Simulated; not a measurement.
## TeWS (2H monolayer (Janus)): a many-body input that goes wrong, and its mend

What is wrong with this input for TeWS (2H monolayer (Janus))?

Calculated with an electronic-structure code; G0W0 on PBEsol, plane waves, PAW; PAW set soft_1.

### 1. The structure

The cell holds 3 atoms: 1 W, 1 S and 1 Te. Cell: a = 3.317 Å, b = 3.317 Å, c = 30.000 Å, α = 90.0°, β = 90.0°, γ = 120.0°. Vacuum lies along c.

Coordinates:

```cif
data_structure
_symmetry_space_group_name_H-M 'P 1'
_symmetry_Int_Tables_number 1
_cell_length_a 3.3167
_cell_length_b 3.3167
_cell_length_c 30.0000
_cell_angle_alpha 90.000
_cell_angle_beta 90.000
_cell_angle_gamma 120.000
_cell_volume 285.80
loop_
_atom_site_label
_atom_site_type_symbol
_atom_site_fract_x
_atom_site_fract_y
_atom_site_fract_z
_atom_site_occupancy
W1 W 0.33333 0.66667 0.50714 1
S2 S 0.66667 0.33333 0.55637 1
Te3 Te 0.66667 0.33333 0.44363 1
```

The structure was relaxed with PBEsol. The runs that relaxed it are not among those shown. Spin-orbit coupling is left out unless a step names it. The Coulomb interaction is cut off across the vacuum.

### 2. First try

Contents of input.yaml:

```yaml
crystal:
  lattice:
    - [3.3167093228, 0.0, 0.0]
    - [-1.6583546614, 2.8723545305, 0.0]
    - [0.0, 0.0, 30.0]
  atoms:
    - { symbol: W, position: [0.3333333333, 0.6666666667, 0.5071411286] }
    - { symbol: S, position: [0.6666666667, 0.3333333333, 0.5563709437] }
    - { symbol: Te, position: [0.6666666667, 0.3333333333, 0.4436290563] }
  periodic: [true, true, false]
kpoints:
  mp_grid: { grid: [6, 6, 1] }
hamiltonian:
  xc: pbesol
  pseudopotentials: { kind: paw, paw: { folder: soft_1 }, xc_functional: pbe }
scf:
  occupations: { method: fixed }
  max_iter: 5
gw:
  n_empty_bands: 301
  ecut_chi: 60
  qp_bands: [v2, c2]
  qp_kpoints: band_edges
  screening: { model: contour_deformation }
```

Run with:

```sh
$ dft run input.yaml --threads 4 --pin off --max-ram 17510MiB --backend cpu --events-out ev --progress --plain --runs-dir out
```

Numbers of over 12 decimals in the logs are rounded to 6 here.

The log of the run:

```text
Engine: dft, aarch64-unknown-linux-gnu
Pseudopotentials: kind: paw
Pseudopotential: W, paw, valence charge 14, recommended cutoff 420 eV (normal), soft_1/W.paw
Pseudopotential: S, paw, valence charge 6, recommended cutoff 420 eV (normal), soft_1/S.paw
Pseudopotential: Te, paw, valence charge 16, recommended cutoff 420 eV (normal), soft_1/Te.paw
Functional definition: PBEsol
  exchange = pbesol_x
  correlation = pbesol_c
Crystal: 3 atoms, lattice volume = 285.803 Å³
Basis set: ecut = 420 eV, 5657 PW (Γ)
Bands: 22, of which v1, the nominal top of the filled ones, is band 18 counted from 1 (17 counted from 0)
Symmetry: 6 space group operations
Space group: P3m1 (ITA 156), of the structure as read, at distance tolerance 6.6e-5 Å
k-points: 7 of 36 (time reversal used)
Non-local potential: W, projectors of the file, l = 0: 3, l = 1: 2, l = 2: 2, l = 3: 1
Non-local potential: S, projectors of the file, l = 0: 2, l = 1: 2, l = 2: 1
Non-local potential: Te, projectors of the file, l = 0: 2, l = 1: 2, l = 2: 2, l = 3: 1
PAW form: soft (Blöchl's): semilocal exchange-correlation on the pseudo side does not see the compensation charge
PAW frozen core: W, regenerated for the run's functional, and the local potential with it (the file was generated under x = pbe(κ = 0.804, μ = 0.219515), c = pbe(β = 0.066725))
PAW frozen core: S, regenerated for the run's functional, and the local potential with it (the file was generated under x = pbe(κ = 0.804, μ = 0.219515), c = pbe(β = 0.066725))
PAW frozen core: Te, regenerated for the run's functional, and the local potential with it (the file was generated under x = pbe(κ = 0.804, μ = 0.219515), c = pbe(β = 0.066725))
PAW one-centre angular grid: W, 590 points (default); XC on 64 Gauss nodes
PAW one-centre angular grid: S, 110 points (default); XC on 64 Gauss nodes
PAW one-centre angular grid: Te, 590 points (default); XC on 64 Gauss nodes
Initial density: superposition of atomic densities (neutral atoms: chi_scale 0, normalization atom)
Initial wavefunctions: pseudopotential atomic-orbital guess
Functional: x = pbesol(κ = 0.804, μ = 0.123457), c = pbesol(β = 0.046)
SCF iter   1: F=—  HF=-18045.848784 eV  |F-HF|=—  |Δ(HF+E_count)|=         —  Δρ=1.70e-2  dr2=3.58e0  ethr=3.10e-3  ⟨swp⟩=7.3  Hψ=932  notcnv=0  defer=13
preconditioner: auto → Resta (q_TF=auto, 1.932 Å⁻¹)  ε∞=2.3  [insulator: Δε(μ)=1.354 eV  Ē_g=8.219 eV  n_scr=18 (ndim 8)  ℏωp=9.3 eV  f_vac=0.748  ε∞_Penn≈2.3  vacuum switching on, ρ_ref=4.9e-3 e/Å³]
SCF iter   2: F=—  HF=-18046.028285 eV  |F-HF|=—  |Δ(HF+E_count)|=   1.80e-1  Δρ=1.60e-2  dr2=8.49e0  ethr=3.10e-3  ⟨swp⟩=7.0  Hψ=532  notcnv=0  defer=11  recentre
SCF iter   3: F=—  HF=-18045.452505 eV  |F-HF|=—  |Δ(HF+E_count)|=   5.76e-1  Δρ=1.03e-2  dr2=9.94e-1  ethr=3.10e-3  ⟨swp⟩=18.4  Hψ=2292  notcnv=0
SCF iter   4: F=—  HF=-18045.304626 eV  |F-HF|=—  |Δ(HF+E_count)|=   1.48e-1  Δρ=2.71e-3  dr2=1.75e-2  ethr=2.76e-3  ⟨swp⟩=14.3  Hψ=1608  notcnv=0
SCF iter   5: F=—  HF=-18045.303492 eV  |F-HF|=—  |Δ(HF+E_count)|=   1.13e-3  Δρ=1.05e-3  dr2=7.22e-3  ethr=4.85e-5  ⟨swp⟩=8.9  Hψ=1234  notcnv=0
Error: did not converge after 5 iterations: dr2 = 7.22e-3 (threshold 1.00e-7), under the density mixer `msr1`, which `scf.mixing.algorithm: auto` chose by the deck's other keys (type `scf.mixing.algorithm: msr1` to keep it); at k-index 6, counted from 0 in this SCF's own list of k-points, the highest band that the last eigensolve's fill by count filled, -5.400429 eV, and the lowest that it left empty, -3.712375 eV, l [...]
```

Wall time 1.8 s (4 threads of Arm Neoverse V2, shared host); peak memory 0.43 GiB.

The column dr2 measures how far the density is from self-consistency, as an energy; F and HF (Harris–Foulkes) agree once it is small.

Q: What is the fault?

Residual by cycle:

cycle, log10 residual and a bar from the least value:
```
        1        0.6 ##########################
        2        0.9 ##############################
        3        0.0 #####################
        4       -1.8 ####
        5       -2.1
```

The run stopped without converging, so none of its numbers is a property of the system.

After 5 cycles the residual stands at 0.0072. The cap of 5 cycles in the input ended the loop.

The program's message: “Error: did not converge after 5 iterations: dr2 = 7.22e-3 (threshold 1.00e-7), under the density mixer `msr1`, which `scf.mixing.algorithm: auto` chose by the deck's other keys (type `scf.mixing.algor …”

The fault: too few SCF iterations. The ground state must converge before anything is built on it.

### 3. A better input

G0W0 replaces the xc potential by the self-energy, built once from these orbitals. Only a window of levels is corrected, while the sums run over the empty bands that the input names. This step takes PAW set soft_1 files.

input.yaml: that of step 2 with these lines changed.

```diff
@@ -17,6 +17,5 @@
   occupations: { method: fixed }
-  max_iter: 5
 gw:
-  n_empty_bands: 301
-  ecut_chi: 60
+  n_empty_bands: 257
+  ecut_chi: 54.0
   qp_bands: [v2, c2]
```

The log of the run:

```text
[...]
Crystal: 3 atoms, lattice volume = 285.803 Å³
Basis set: ecut = 420 eV, 5657 PW (Γ)
Bands: 22, of which v1, the nominal top of the filled ones, is band 18 counted from 1 (17 counted from 0)
[... 1 set-up line as in the run before ...]
[...]
k-points: 7 of 36 (time reversal used)
[...]
SCF iter   1: F=—  HF=-18045.848784 eV  |F-HF|=—  |Δ(HF+E_count)|=         —  Δρ=1.70e-2  dr2=3.58e0  ethr=3.10e-3  ⟨swp⟩=7.3  Hψ=932  notcnv=0  defer=13
[...]
SCF iter  11: F=-18045.302888 eV  HF=-18045.302888 eV  |F-HF|=2.52e-8  |Δ(HF+E_count)|=   1.03e-8  Δρ=1.21e-6  dr2=2.73e-8  ethr=2.78e-10  ⟨swp⟩=2.7  Hψ=319  notcnv=0
SCF 1 converged in 11 iterations: F = -18045.302888 eV  dr2 = 2.73e-8
[...]
NSCF: frozen V_eff on 7 k-points
G₀W₀ screening: q 1/7
[... further progress lines ...]
SCF converged after 11 iterations
Free energy (F): -18045.302888 eV
[...]
0    17     -5.9748   -19.7649     1.1454   -18.7653  0.7286    -5.8296    -5.8291  root
     0    18     -5.0860   -17.6605     0.9439   -16.7118  0.7280    -5.0909    -5.0909  root
     0    19     -2.2810   -13.7313    -3.7368   -18.2395  0.7205    -1.4858    -1.5095  root
     0    20     -2.2810   -13.7313    -3.7368   -18.2395  0.7205    -1.4858    -1.5095  root
     1    17     -6.2382   -19.3603     1.2749   -18.1933  0.7259    -6.1307    -6.1304  root
     1    18     -5.3630   -18.3306     1.2011   -17.1480  0.7242    -5.3445    -5.3445  root
     1    19     -2.9864   -12.5077    -3.4131   -16.6222  0.7403    -2.2665    -2.2850  root
     1    20     -2.3420   -13.2235    -3.8786   -17.8573  0.7284    -1.5648    -1.5869  root
[...]
6    17     -7.2903   -18.8660     2.4027   -16.3259  0.7110    -7.4276    -7.4277  root
     6    18     -5.3802   -17.8173     0.5667   -17.3424  0.7312    -5.2886    -5.2883  root
     6    19     -3.6986   -15.2264    -3.4983   -19.5152  0.7261    -2.8877    -2.9081  root
     6    20     -2.6184   -13.0126    -3.7301   -17.4595  0.7310    -1.8811    -1.9015  root
[key lines of the parts left out:]
Fermi energy:    -5.085993 eV
```

It took 70 s on 4 threads; peak memory 2.1 GiB.

This step gave:

| Quantity | Value |
| --- | --- |
| bands summed | 275 |
| plane waves in the screening matrix | 209 |
| q-points in the mesh | 36 |
| G0W0 gap on the mesh | 2.069 eV |
| k of the valence top | 0, 0, 0 |
| k of the conduction bottom | 0.1667, 0.1667, 0 |
| starting gap on the mesh | 1.368 eV |
| Z at the valence top | 0.7280 |
| Z at the conduction bottom | 0.7404 |
| least direct G0W0 gap on the computed points | 2.380 eV |

The gap on the mesh goes from 1.37 eV to 2.07 eV, a correction of +0.70 eV. Between the two edge states, bare exchange in place of the xc potential would open the gap by 4.87 eV, and correlation takes back 4.16 eV.

### 4. What came out

| Property | Result |
| --- | --- |
| first try | not converged after 1.8 s |
| better run | G0W0 gap on the mesh 2.07 eV (6×6×1 mesh, 257 empty bands, screening to 54 eV, PAW set soft_1 files) |

What this shows: The second run differs in: empty bands, screening cutoff (eV) and iteration cap. Bands and cutoff are finite, so the gap is not at the basis limit. The miss can reach some tenths of an eV and take either sign; the mesh is an error of its own. The mesh in the plane is coarse for a sheet; gap and any exciton binding can still move on denser ones. The many-body steps are scalar-relativistic: spin-orbit coupling is not in them.

[Paths, hosts, dates, memory and timing lines, banners, echoed tables and standing remarks are left out of the program output.]

[Logs are printed without paths, hosts, clocks, repeated set-up lines and the standing remarks that a program may print on its own settings, such as how far it seeks lower states.]

[Runs of the session that timed out or met a known fault of the program may be left out.]

[Cells called generated may have been cut or substituted from an entry of the Crystallography Open Database or the Materials Project.]

[Hosts, paths, dates, database ids (printed as entryN), source tags and the programs' standing remarks are cut or masked in the printed files.]
